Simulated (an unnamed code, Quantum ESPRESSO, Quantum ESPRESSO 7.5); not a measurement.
# Re(0001), 4 layers, one monolayer of Co on top sites: vacuum level and surface dipole

How much energy does it take to lift an electron out of Re(0001), 4 layers, one monolayer of Co on top sites, and how far do the settings matter?

Program: Quantum ESPRESSO 7.5. Level of theory: plane-wave DFT, PBE, GBRV ultrasoft pseudopotentials (geometry and cross-check by the unnamed code with PAW datasets; geometry under PBE). Results are calculated unless marked as measured.

This is a report of a sequence of runs, with most program output left out.

## (1) The structure

The cell holds 5 atoms: 4 Re and 1 Co. Cell: a = 2.760 Å, b = 2.760 Å, c = 25.686 Å, α = 90.0°, β = 90.0°, γ = 60.0°. It derives from Re. Vacuum lies along c.

This run has no spin polarisation, although Co can carry a moment. A spin-polarised state was not tried and may lie lower.

## (2) Geometry from the unnamed code

A relaxation in the unnamed code fixes the structure of this slab for the runs on it.

input.yaml reads:

```yaml
crystal:
  lattice:
    - [2.76, 0.0, 0.0]
    - [1.38, 2.3902301144, 0.0]
    - [0.0, 0.0, 25.6861]
  atoms:
    - { symbol: Re, position: [0.6666666667, 0.6666666667, 0.3231319663] }
    - { symbol: Re, position: [0.0, 0.0, 0.409898739] }
    - { symbol: Re, position: [0.6666666667, 0.6666666667, 0.4966655117] }
    - { symbol: Re, position: [0.0, 0.0, 0.5834322844] }
    - { symbol: Co, position: [0.0, 0.0, 0.6912727117] }
kpoints:
  mp_grid: { grid: [12, 12, 1] }
hamiltonian:
  xc: pbe
scf:
  occupations: { method: fermi_dirac, width: 0.1 }
  convergence: { dr2_threshold: 1.0e-08 }
efield:
  axis: 3
  dipole_correction: true
  ramp_position: 0.97
  ramp_width: 0.04
relax:
  f_tol: 0.01
  constraints: [{ sites: [0, 1] }]
output:
  write_potential: true
  write_density: true
  volumetric_format: npy
```

Run with:

```sh
> dft run input.yaml --threads 4 --pin off --max-ram 8192MiB --backend cpu --events-out ev --progress --plain --runs-dir out
```

Elapsed: 26 s, on 4 threads of Intel Xeon Platinum 8259CL at 2.50GHz (Skylake/Cascade Lake), shared host; peak memory 0.61 GiB; 99 s of CPU time.

Step by step:

| step | energy less that of the first step (eV) | largest force component (eV/Å) |
| --- | --- | --- |
| 1 | 0.0000 | 1.4774 |
| 2 | -0.4461 | 1.3673 |
| 3 | -0.6407 | 0.5498 |
| 4 | -0.6792 | 0.2922 |
| 5 | -0.6827 | 0.0393 |
| 6 | -0.6827 | 0.0012 |

Forces are held to the 6 operations that the run works with; a distortion that breaks them can't arise in this run.

The atoms that moved most (Å):

| atom | dx | dy | dz | length |
| --- | --- | --- | --- | --- |
| Co5 | 0.000 | 0.000 | -0.475 | 0.475 |
| Re4 | 0.000 | 0.000 | 0.082 | 0.082 |
| Re3 | 0.000 | 0.000 | 0.024 | 0.024 |

The relaxed structure:

```xyz
5
Lattice="2.7600 0.0000 0.0000 1.3800 2.3902 0.0000 0.0000 0.0000 25.6861" Properties=species:S:1:pos:R:3
Re    2.7600    1.5935    8.3000
Re    0.0000    0.0000   10.5287
Re    2.7600    1.5935   12.7811
Re    0.0000    0.0000   15.0685
Co    0.0000    0.0000   17.2807
```

The relaxation lowers the energy by 137 meV an atom. Held were the atoms numbered 1 and 2; the forces quoted are those on the free ones.

Read from the output:

- free energy: -48595.4107 eV
- energy at zero smearing: -48595.3029 eV
- smearing term TS: 0.2156 eV
- Fermi energy: 6.841 eV
- symmetry operations: 6
- work function of the upper face: 4.449 eV
- work function of the lower face: 5.047 eV
- dipole along the normal: 0.02183 e·Å

## (3) Self-consistent run

The two faces differ, so the slab has a dipole. tefield with eamp = 0 and dipfield cancel the false field of the periodic images; the ramp (emaxpos, eopreg) must lie in the vacuum. pw.x drops all symmetry for this, which costs k-points.

Level of this step: plane-wave DFT, PBE, GBRV ultrasoft pseudopotentials (Quantum ESPRESSO 7.5).

scf.in reads:

```
&control
  prefix = 'scf'
  outdir = './out'
  pseudo_dir = './pseudo'
  calculation = 'scf'
  tprnfor = .true.
  tefield = .true.
  dipfield = .true.
/
&system
  ibrav = 0
  nat = 5
  ntyp = 2
  ecutwfc = 40
  ecutrho = 200
  occupations = 'smearing'
  smearing = 'mv'
  degauss = 0.02
  edir = 3
  emaxpos = 0.97
  eopreg = 0.04
  eamp = 0.0
/
&electrons
  conv_thr = 1e-07
  mixing_beta = 0.4
  electron_maxstep = 120
  mixing_mode = 'local-TF'
/
ATOMIC_SPECIES
  Re  186.2070  re_pbe_v1.2.uspp.F.UPF
  Co  58.9332  co_pbe_v1.2.uspp.F.UPF
CELL_PARAMETERS angstrom
  2.75999999997399 0.00000000000000 0.00000000000000
  1.37999999998699 2.39023011442253 0.00000000000000
  0.00000000000000 0.00000000000000 25.68610000000000
ATOMIC_POSITIONS crystal
  Re  0.666666666667 0.666666666667 0.323131966300
  Re  0.000000000000 0.000000000000 0.409898739000
  Re  0.666666666667 0.666666666667 0.497588316715
  Re  0.000000000000 0.000000000000 0.586641333625
  Co  -0.000000000000 0.000000000000 0.672765017247
K_POINTS automatic
  12 12 1 0 0 0
```

Run with:

```sh
> OMP_NUM_THREADS=1 mpirun -n 4 pw.x -nk 4 -in scf.in > scf.out
```

This step gave:

- free energy: -14434.0202 eV
- Fermi energy: 6.945 eV
- dipole along the normal: 0.02226 e·Å

The run needed 46 iterations to bring the estimated error under 1e-07 Ry; the largest force on any atom, held or free, is 0.79 eV/Å.

## (4) Potential by pp.x

The vacuum level is read from the electrostatic potential (plot_num = 11), averaged over planes.

pot.in reads:

```
&inputpp
  prefix = 'scf'
  outdir = './out'
  filplot = 'pot.dat'
  plot_num = 11
/
```

Run with:

```sh
> OMP_NUM_THREADS=1 mpirun -n 4 pp.x -in pot.in > pot.out
```

Numbers from this step:

```
work function of the upper face                                       : 4.468 eV
slope of the potential above                                          : 1.29e-4 eV/Å
upper vacuum line continued to the top atoms, over the Fermi level    : 4.468 eV
work function of the lower face                                       : 5.079 eV
slope of the potential below                                          : -3.21e-4 eV/Å
lower vacuum line continued to the bottom atoms, over the Fermi level : 5.077 eV
```

The potential energy, planar mean oscillates, so the rows of the table below give means over windows of 2.28 Å about each position, cut where the curve ends. Its maxima inside the range that stand out by 2 % of the span (Å: eV): 9.4: -2.25, 11.6: -1.99, 13.9: -1.79, 16.3: 8.4e-4. Its minima: 8.4: -14.4, 10.4: -14.7, 12.9: -14.6, 15.3: -14.8, 17.2: -21.0.

Electrostatic potential energy of an electron, with the sawtooth; zero at the Fermi level. Potential energy, planar mean against z; means over each step:

| z (Å) | potential energy, planar mean (eV) |
| --- | --- |
| 1.14 | 5.07 |
| 3.42 | 5.08 |
| 5.70 | 4.73 |
| 7.98 | -8.53 |
| 10.26 | -9.73 |
| 12.54 | -9.60 |
| 14.82 | -9.67 |
| 17.10 | -7.97 |
| 19.38 | 3.92 |
| 21.66 | 4.47 |
| 23.94 | 4.47 |

Electrostatic potential energy in the ca plane at fractional y = 0.000, with atoms of Re and Co within 0.2 Å of it. With pseudopotentials it is smooth inside the atoms' cores, unlike the true potential.

Values in eV, 5 rows by 16 columns, each cell a mean:
```
 -2 -13 -27 -14  -2  -2 -25 -26 -18 -32  -1   4   4   4   4   4
-15  -4 -17  -4 -14  -7 -11 -12  -2  -7   3   4   4   4   4   4
-22  -2  -5  -2 -22 -10  -3  -3   2   1   4   4   4   4   4   4
 -9  -7 -28  -8  -9  -4 -19 -21  -7 -17   1   4   4   4   4   4
  0 -15 -18 -16   0  -2 -23 -22 -22 -35  -2   4   4   4   4   4
```
Columns run along c (16.0 Å, from fractional 0.32 to 0.94 of the cell; values clipped at the 3rd and 97th percentile), rows up along a (2.8 Å). Atoms in or near the plane, at fractional coordinates: Re at (0.41, 0.00), Re at (0.59, 0.00), Co at (0.67, 0.00).

The vacuum is flat to 0.3 meV/Å, so its level is well defined. Inside the slab the curve depends on the local part of the pseudopotentials; only the vacuum level has a meaning of its own.

## (5) Macroscopic average

A running mean over one period damps the atomic wiggles and leaves the mean of this pseudopotential's potential.

avg.in reads:

```
1
pot.dat
1.0
461
3
4.2116326140
```

Run with:

```sh
> OMP_NUM_THREADS=1 average.x < avg.in > avg.out
```

The potential energy (planar mean) oscillates, so the rows of the table below give means over windows of 2.28 Å about each position, cut where the curve ends. Its maxima inside the range that stand out by 2 % of the span (Å: eV): 9.4: -2.16, 11.6: -1.99, 13.9: -1.79, 16.3: 4.6e-4. Its minima: 8.5: -14.4, 10.4: -14.7, 12.9: -14.6, 15.3: -14.8, 17.3: -21.1.

Electrostatic potential energy of an electron, with the sawtooth; zero at the Fermi level; window 2.2287 Å. Potential energy against z; means over each step:

| z (Å) | planar mean (eV) | running mean (eV) |
| --- | --- | --- |
| 1.14 | 5.07 | 5.03 |
| 3.42 | 5.08 | 5.08 |
| 5.70 | 4.73 | 4.15 |
| 7.98 | -8.54 | -7.14 |
| 10.26 | -9.73 | -9.79 |
| 12.54 | -9.60 | -9.63 |
| 14.82 | -9.67 | -9.39 |
| 17.10 | -7.96 | -7.91 |
| 19.38 | 3.93 | 2.88 |
| 21.66 | 4.47 | 4.46 |
| 23.94 | 4.47 | 4.51 |

Where the running mean is not flat inside, average.x's window, rounded to the grid, doesn't match the spacings there.

## (6) Valence density

plot_num = 0 writes the valence density.

rho.in reads:

```
&inputpp
  prefix = 'scf'
  outdir = './out'
  filplot = 'rho.dat'
  plot_num = 0
/
```

Run with:

```sh
> OMP_NUM_THREADS=1 mpirun -n 4 pp.x -in rho.in > rho.out
```

Read from the output:

| Property | Result |
| --- | --- |
| electrons by integration | 77.00 e |

The valence density, planar mean oscillates, so the rows of the table below give means over windows of 1 Å about each position, cut where the curve ends. Its maxima inside the range that stand out by 2 % of the span (Å: e/Å³): 8.1: 1.67, 8.6: 1.66, 10.3: 1.66, 10.7: 1.67, 12.6: 1.67, 13.0: 1.67, 14.8: 1.67, 15.3: 1.67, 17.2: 3.37. Its minima: 8.3: 1.59, 9.5: 0.388, 10.5: 1.58, 11.6: 0.368, 12.8: 1.58, 13.9: 0.352, 15.1: 1.60, 16.3: 0.293.

Mean over planes. Valence density, planar mean against z; means over each step:

| z (Å) | valence density, planar mean (e/Å³) |
| --- | --- |
| 4 | 7.4e-5 |
| 5 | 8.8e-4 |
| 6 | 0.0108 |
| 7 | 0.139 |
| 8 | 1.31 |
| 9 | 0.845 |
| 10 | 1.06 |
| 11 | 1.12 |
| 12 | 0.740 |
| 13 | 1.41 |
| 14 | 0.480 |
| 15 | 1.52 |
| 16 | 0.516 |
| 17 | 1.88 |
| 18 | 0.612 |
| 19 | 0.0218 |
| 20 | 0.00161 |
| 21 | 1.2e-4 |

Valence density in the ca plane at fractional y = 0.000, with atoms of Re and Co within 0.2 Å of it. It is the smooth field of the valence electrons, not physical close to the nuclei.

Values in e/Å³, 5 rows by 16 columns, each cell a mean:
```
 0  1  5  1  0  0  3  3  2 10  0  0  0  0  0  0
 1  0  1  0  1  1  1  1  0  1  0  0  0  0  0  0
 1  0  0  0  1  1  0  0  0  0  0  0  0  0  0  0
 1  1  3  1  1  0  2  2  1  2  0  0  0  0  0  0
 0  1  3  1  0  0  3  3  4 19  0  0  0  0  0  0
```
Columns run along c (16.0 Å, from fractional 0.32 to 0.94 of the cell), rows up along a (2.8 Å). Atoms in or near the plane, at fractional coordinates: Re at (0.41, 0.00), Re at (0.59, 0.00), Co at (0.67, 0.00).

The density integrates to 77.000 electrons, as the 77 of the input ask.

## (7) Projected density of states

projwfc.x splits the states by atom and orbital; the spilling says how much the atomic basis misses.

pdos.in reads:

```
&projwfc
  prefix = 'scf'
  outdir = './out'
  filpdos = 'pdos'
  Emin = -1.055
  Emax = 10.945
  DeltaE = 0.1
  ngauss = 0
  degauss = 0.01
/
```

Run with:

```sh
> OMP_NUM_THREADS=1 mpirun -n 4 projwfc.x -in pdos.in > pdos.out
```

This step gave:

| Property | Result |
| --- | --- |
| spilling of the projection | 0.0014 |

Projected DOS an atom over height of the atomic layer and energy from the Fermi level. Columns are the atomic layers from the bottom up.

Values in states/eV, 22 rows by 5 columns, each cell a mean:
```
0.87 0.39 0.39 0.79 0.73
1.31 0.76 0.67 1.06 0.88
0.81 0.55 0.62 0.78 1.44
1.24 0.91 1.14 0.97 2.54
1.40 0.95 1.26 0.87 2.48
1.39 1.25 1.16 0.93 4.08
2.16 1.54 1.63 1.12 4.44
1.76 1.02 1.12 1.03 1.97
1.11 0.99 0.96 1.34 2.88
0.90 0.83 0.94 1.03 0.60
1.01 1.08 1.17 1.48 0.82
1.00 1.02 0.73 0.85 0.26
0.78 1.09 0.90 1.18 0.32
0.71 0.85 0.94 1.62 0.62
0.86 1.18 0.96 1.17 0.29
0.84 0.98 0.90 0.92 0.14
0.47 0.92 0.93 0.69 0.08
0.41 0.86 0.88 0.59 0.08
0.25 0.42 0.41 0.33 0.05
0.06 0.08 0.10 0.09 0.02
0.10 0.16 0.16 0.15 0.03
0.07 0.13 0.13 0.11 0.02
```
Columns: height of the atomic layer (Å) from 8.3 to 17.3; rows upwards: energy from the Fermi level (eV) from -8.00 to 1.40.

The atomic orbitals miss 0.1 % of the occupied states; for empty states the projections can miss much more.

## (8) Ground state, with startingpot = atomic

A first try, with the settings that serve most slabs.

esm.try.in reads:

```
&control
  prefix = 'esm'
  outdir = './out'
  pseudo_dir = './pseudo'
  calculation = 'scf'
  tprnfor = .true.
/
&system
  ibrav = 0
  nat = 5
  ntyp = 2
  ecutwfc = 40
  ecutrho = 200
  occupations = 'smearing'
  smearing = 'mv'
  degauss = 0.02
  assume_isolated = 'esm'
  esm_bc = 'bc1'
/
&electrons
  conv_thr = 1e-07
  mixing_beta = 0.4
  electron_maxstep = 120
  mixing_mode = 'local-TF'
/
ATOMIC_SPECIES
  Re  186.2070  re_pbe_v1.2.uspp.F.UPF
  Co  58.9332  co_pbe_v1.2.uspp.F.UPF
CELL_PARAMETERS angstrom
  2.75999999997399 0.00000000000000 0.00000000000000
  1.37999999998699 2.39023011442253 0.00000000000000
  0.00000000000000 0.00000000000000 25.68610000000000
ATOMIC_POSITIONS crystal
  Re  0.666666666667 0.666666666667 -0.174816525474
  Re  0.000000000000 0.000000000000 -0.088049752774
  Re  0.666666666667 0.666666666667 -0.000360175059
  Re  0.000000000000 0.000000000000 0.088692841852
  Co  -0.000000000000 0.000000000000 0.174816525474
K_POINTS automatic
  12 12 1 0 0 0
```

Run with:

```sh
> OMP_NUM_THREADS=1 mpirun -n 4 pw.x -nk 4 -in esm.try.in > esm.try.out
```

The run ended without convergence. The estimated SCF accuracy went from 1.61e+03 Ry in the first cycle kept to 2.75 Ry at best and 20.8 Ry in the last.

From atomic densities this run did not converge under open boundaries; a start from the density of a periodic run is one way round.

## (9) SCF with pw.x

A plain periodic run, loosely converged, makes a sound starting density. Its levels are not used.

esm.pre.in is the input of step 8 with these lines changed:

```diff
@@ -1,3 +1,3 @@
 &control
-  prefix = 'esm'
+  prefix = 'esm.pre'
   outdir = './out'
@@ -16,7 +16,5 @@
   degauss = 0.02
-  assume_isolated = 'esm'
-  esm_bc = 'bc1'
 /
 &electrons
-  conv_thr = 1e-07
+  conv_thr = 1e-05
   mixing_beta = 0.4
```

Run with:

```sh
> OMP_NUM_THREADS=1 mpirun -n 4 pw.x -nk 4 -in esm.pre.in > esm.pre.out
```

Numbers from this step:

| Item | Value |
| --- | --- |
| free energy | -14434.0207 eV |
| Fermi energy | 6.943 eV |

## (10) SCF with pw.x: open boundaries by the effective screening medium

The run with open boundaries is repeated, now from the density of the periodic run.

The effective screening medium with bc1 puts vacuum on both sides and removes the images along the normal. The slab must sit about z = 0, symmetry is kept, and the .esm1 file holds the planar potential.

esm.in is the input of step 9 with these lines changed:

```diff
@@ -1,3 +1,3 @@
 &control
-  prefix = 'esm.pre'
+  prefix = 'esm'
   outdir = './out'
@@ -16,5 +16,7 @@
   degauss = 0.02
+  assume_isolated = 'esm'
+  esm_bc = 'bc1'
 /
 &electrons
-  conv_thr = 1e-05
+  conv_thr = 1e-07
   mixing_beta = 0.4
@@ -22,2 +24,3 @@
   mixing_mode = 'local-TF'
+  startingpot = 'file'
 /
```

Run with:

```sh
> cp -r out/esm.pre.save out/esm.save
> OMP_NUM_THREADS=1 mpirun -n 4 pw.x -nk 4 -in esm.in > esm.out
```

This step gave:

| Item | Value |
| --- | --- |
| free energy | -14434.0202 eV |
| Fermi energy | -4.773 eV |
| vacuum line at the lower end of the cell, over the Fermi level | 5.092 eV |
| vacuum line at the upper end of the cell, over the Fermi level | 4.454 eV |

The potential energy, planar mean oscillates, so the rows of the table below give means over windows of 2.28 Å about each position, cut where the curve ends. Its maxima inside the range that stand out by 2 % of the span (Å: eV): -3.4: -2.22, -1.1: -1.98, 1.1: -1.79, 3.5: -0.00926. Its minima: -4.3: -14.4, -2.4: -14.7, 0.1: -14.6, 2.4: -14.8, 4.5: -21.0.

Electrostatic potential energy of an electron; zero at the Fermi level. Potential energy, planar mean against z; means over each step:

| z (Å) | potential energy, planar mean (eV) |
| --- | --- |
| -11.65 | 5.09 |
| -9.37 | 5.09 |
| -7.09 | 4.75 |
| -4.81 | -8.51 |
| -2.53 | -9.73 |
| -0.25 | -9.58 |
| 2.03 | -9.66 |
| 4.31 | -7.98 |
| 6.59 | 3.91 |
| 8.87 | 4.45 |
| 11.15 | 4.45 |

The vacuum levels are read from the outermost 0.7 Å of the cell on either side.

The run needed 19 iterations to bring the estimated error under 1e-07 Ry; the largest force on any atom, held or free, is 0.79 eV/Å.

The upper level is 4.454 eV against 4.468 eV from the periodic run.

## (11) SCF with pw.x, with startingpot = atomic

Level of this step: plane-wave DFT, vdW-DF-cx, GBRV ultrasoft pseudopotentials made under PBE (Quantum ESPRESSO 7.5). input_dft overrides the functional of the files.

gbrv-vdw-df-cx.try.in is the input of step 10 with these lines changed:

```diff
@@ -1,3 +1,3 @@
 &control
-  prefix = 'esm'
+  prefix = 'gbrv-vdw-df-cx'
   outdir = './out'
@@ -13,2 +13,3 @@
   ecutrho = 200
+  input_dft = 'vdw-df-cx'
   occupations = 'smearing'
@@ -24,3 +25,2 @@
   mixing_mode = 'local-TF'
-  startingpot = 'file'
 /
```

Run with:

```sh
> OMP_NUM_THREADS=1 mpirun -n 4 pw.x -nk 4 -in gbrv-vdw-df-cx.try.in > gbrv-vdw-df-cx.try.out
```

This try failed: “c_bands (1): too many bands are not converged”.

The message: “c_bands (1): too many bands are not converged”. The message is a late symptom: the SCF loop had diverged, with an estimated accuracy of 1.79e+04 Ry in its last cycle.

## (12) SCF with pw.x

gbrv-vdw-df-cx.pre.in is the input of step 11 with these lines changed:

```diff
@@ -1,3 +1,3 @@
 &control
-  prefix = 'gbrv-vdw-df-cx'
+  prefix = 'gbrv-vdw-df-cx.pre'
   outdir = './out'
@@ -17,7 +17,5 @@
   degauss = 0.02
-  assume_isolated = 'esm'
-  esm_bc = 'bc1'
 /
 &electrons
-  conv_thr = 1e-07
+  conv_thr = 1e-05
   mixing_beta = 0.4
```

Run with:

```sh
> OMP_NUM_THREADS=1 mpirun -n 4 pw.x -nk 4 -in gbrv-vdw-df-cx.pre.in > gbrv-vdw-df-cx.pre.out
```

Read from the output:

* free energy: -14415.0686 eV
* Fermi energy: 6.786 eV

## (13) Self-consistent run: vdW-DF-cx, GBRV ultrasoft

The geometry stays; functional or pseudopotentials change.

gbrv-vdw-df-cx.in is the input of step 12 with these lines changed:

```diff
@@ -1,3 +1,3 @@
 &control
-  prefix = 'gbrv-vdw-df-cx.pre'
+  prefix = 'gbrv-vdw-df-cx'
   outdir = './out'
@@ -17,5 +17,7 @@
   degauss = 0.02
+  assume_isolated = 'esm'
+  esm_bc = 'bc1'
 /
 &electrons
-  conv_thr = 1e-05
+  conv_thr = 1e-07
   mixing_beta = 0.4
@@ -23,2 +25,3 @@
   mixing_mode = 'local-TF'
+  startingpot = 'file'
 /
```

Run with:

```sh
> cp -r out/gbrv-vdw-df-cx.pre.save out/gbrv-vdw-df-cx.save
> OMP_NUM_THREADS=1 mpirun -n 4 pw.x -nk 4 -in gbrv-vdw-df-cx.in > gbrv-vdw-df-cx.out
```

This step gave:

* free energy: -14415.0681 eV
* Fermi energy: -4.950 eV
* vacuum line at the lower end of the cell, over the Fermi level: 5.264 eV
* vacuum line at the upper end of the cell, over the Fermi level: 4.637 eV

The potential energy, planar mean oscillates, so the rows of the table below give means over windows of 2.28 Å about each position, cut where the curve ends. Its maxima inside the range that stand out by 2 % of the span (Å: eV): -3.4: -2.06, -1.1: -1.82, 1.1: -1.63, 3.5: 0.146. Its minima: -4.3: -14.3, -2.4: -14.5, 0.1: -14.4, 2.4: -14.6, 4.5: -21.0.

Electrostatic potential energy of an electron; zero at the Fermi level. Table of potential energy, planar mean by z; means over each step:

z (Å), potential energy, planar mean (eV) and a bar from the least value:
```
   -11.65        5.3 ##############################
    -9.37        5.3 ##############################
    -7.09        4.9 #############################
    -4.81       -8.4 ##
    -2.53       -9.6 
    -0.25       -9.4 
     2.03       -9.5 
     4.31       -7.9 ###
     6.59        4.1 ############################
     8.87        4.6 #############################
    11.15        4.6 #############################
```

The upper face goes from 4.454 eV (PBE, GBRV) to 4.637 eV, a change of +0.183 eV.

(Part 1 of 2 ends here.)

[Logs are printed without paths, hosts, clocks, repeated set-up lines and the standing remarks that a program may print on its own settings, such as how far it seeks lower states.]

[Hosts, paths, dates, database ids (printed as entryN), source tags and the programs' standing remarks are cut or masked in the printed files.]

[Maps of the electrostatic potential energy from the unnamed code leave out the sawtooth potential of an applied field or a dipole correction, so their vacuum need not be flat; planar profiles and work functions include it.]
